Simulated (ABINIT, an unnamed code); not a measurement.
Two runs on AlGaP2 (zincblende [001] superlattice) (P-4m2).

The structure was built from a prototype and need not be the compound's stable phase.

```xyz
4
Lattice="3.8318 0.0000 0.0000 0.0000 3.8318 0.0000 0.0000 0.0000 5.4048" Properties=species:S:1:pos:R:3 pbc="T T T"
Ga    0.0000    0.0000    0.6756
P     1.9159    0.0000    2.0228
Al    1.9159    1.9159    3.3780
P     0.0000    1.9159    4.7333
```

The structure was relaxed with LDA. The structure type comes from a generator and need not be one that this composition takes. The runs that relaxed it are not among those shown.

The first (ABINIT, G0W0 on LDA, norm-conserving files, 4×4×4 mesh, 128 bands, screening to 176.9 eV, Godby-Needs plasmon pole) moved the gap on the mesh from 1.44 eV to 2.27 eV.

Q: What gap does the second give (ABINIT, G0W0 on LDA, norm-conserving files, 4×4×4 mesh, 289 bands, screening to 272.1 eV, Godby-Needs plasmon pole)?

2.36 eV, that is +0.09 eV from the first. More bands and a higher cutoff deepen the correlation part, unequally for the two edges.

In the G0W0 run levels were corrected at 2 k points alone, so a gap called «on the mesh» is the least over those, and an edge elsewhere would be missed.

The 4×4×4 mesh is coarse for this cell, which bears on the long-range parts of exchange and screening.

Wall times in the study that this comes from, which may hold more runs than are used here (ABINIT, LDA, AlGaP2, 4 atoms, cutoff 45 Ha), all on 4 MPI ranks of Arm Neoverse V2, shared host:

| run | k-mesh | bands | screening cutoff | frequencies | wall time |
| --- | --- | --- | --- | --- | --- |
| SCF | 6×6×4 | – | – | – | 58 s |
| states at fixed density | 4×4×4 | 317 | – | – | 9.3 min |
| screening | 4×4×4 | 128 | 6.5 Ha | plasmon pole | 5.8 min |
| G0W0 self-energy | 4×4×4 | 128 | 6.5 Ha | plasmon pole | 38 s |
| screening | 4×4×4 | 289 | 10 Ha | plasmon pole | 27 min |
| G0W0 self-energy | 4×4×4 | 289 | 10 Ha | plasmon pole | 5.1 min |

Each time is that of one step. Some steps read the files of earlier runs, which need not all be listed here.

[Paths, hosts, dates, memory and timing lines, banners, echoed tables and standing remarks are left out of the program output.]

[Logs are printed without paths, hosts, clocks, repeated set-up lines and the standing remarks that a program may print on its own settings, such as how far it seeks lower states.]

[Runs of the session that timed out or met a known fault of the program may be left out.]

[Hosts, paths, dates, database ids (printed as entryN), source tags and the programs' standing remarks are cut or masked in the printed files.]

[G0W0 gaps are taken among the corrected bands and points alone; a level outside them can change the order at an edge.]

[Where the unnamed code stands beside ABINIT at settings called matched, ABINIT's density can come from a denser mesh and the files from another edition; pairs whose starting gaps differed by over 0.03 eV were left out, so agreement reads better than it is.]
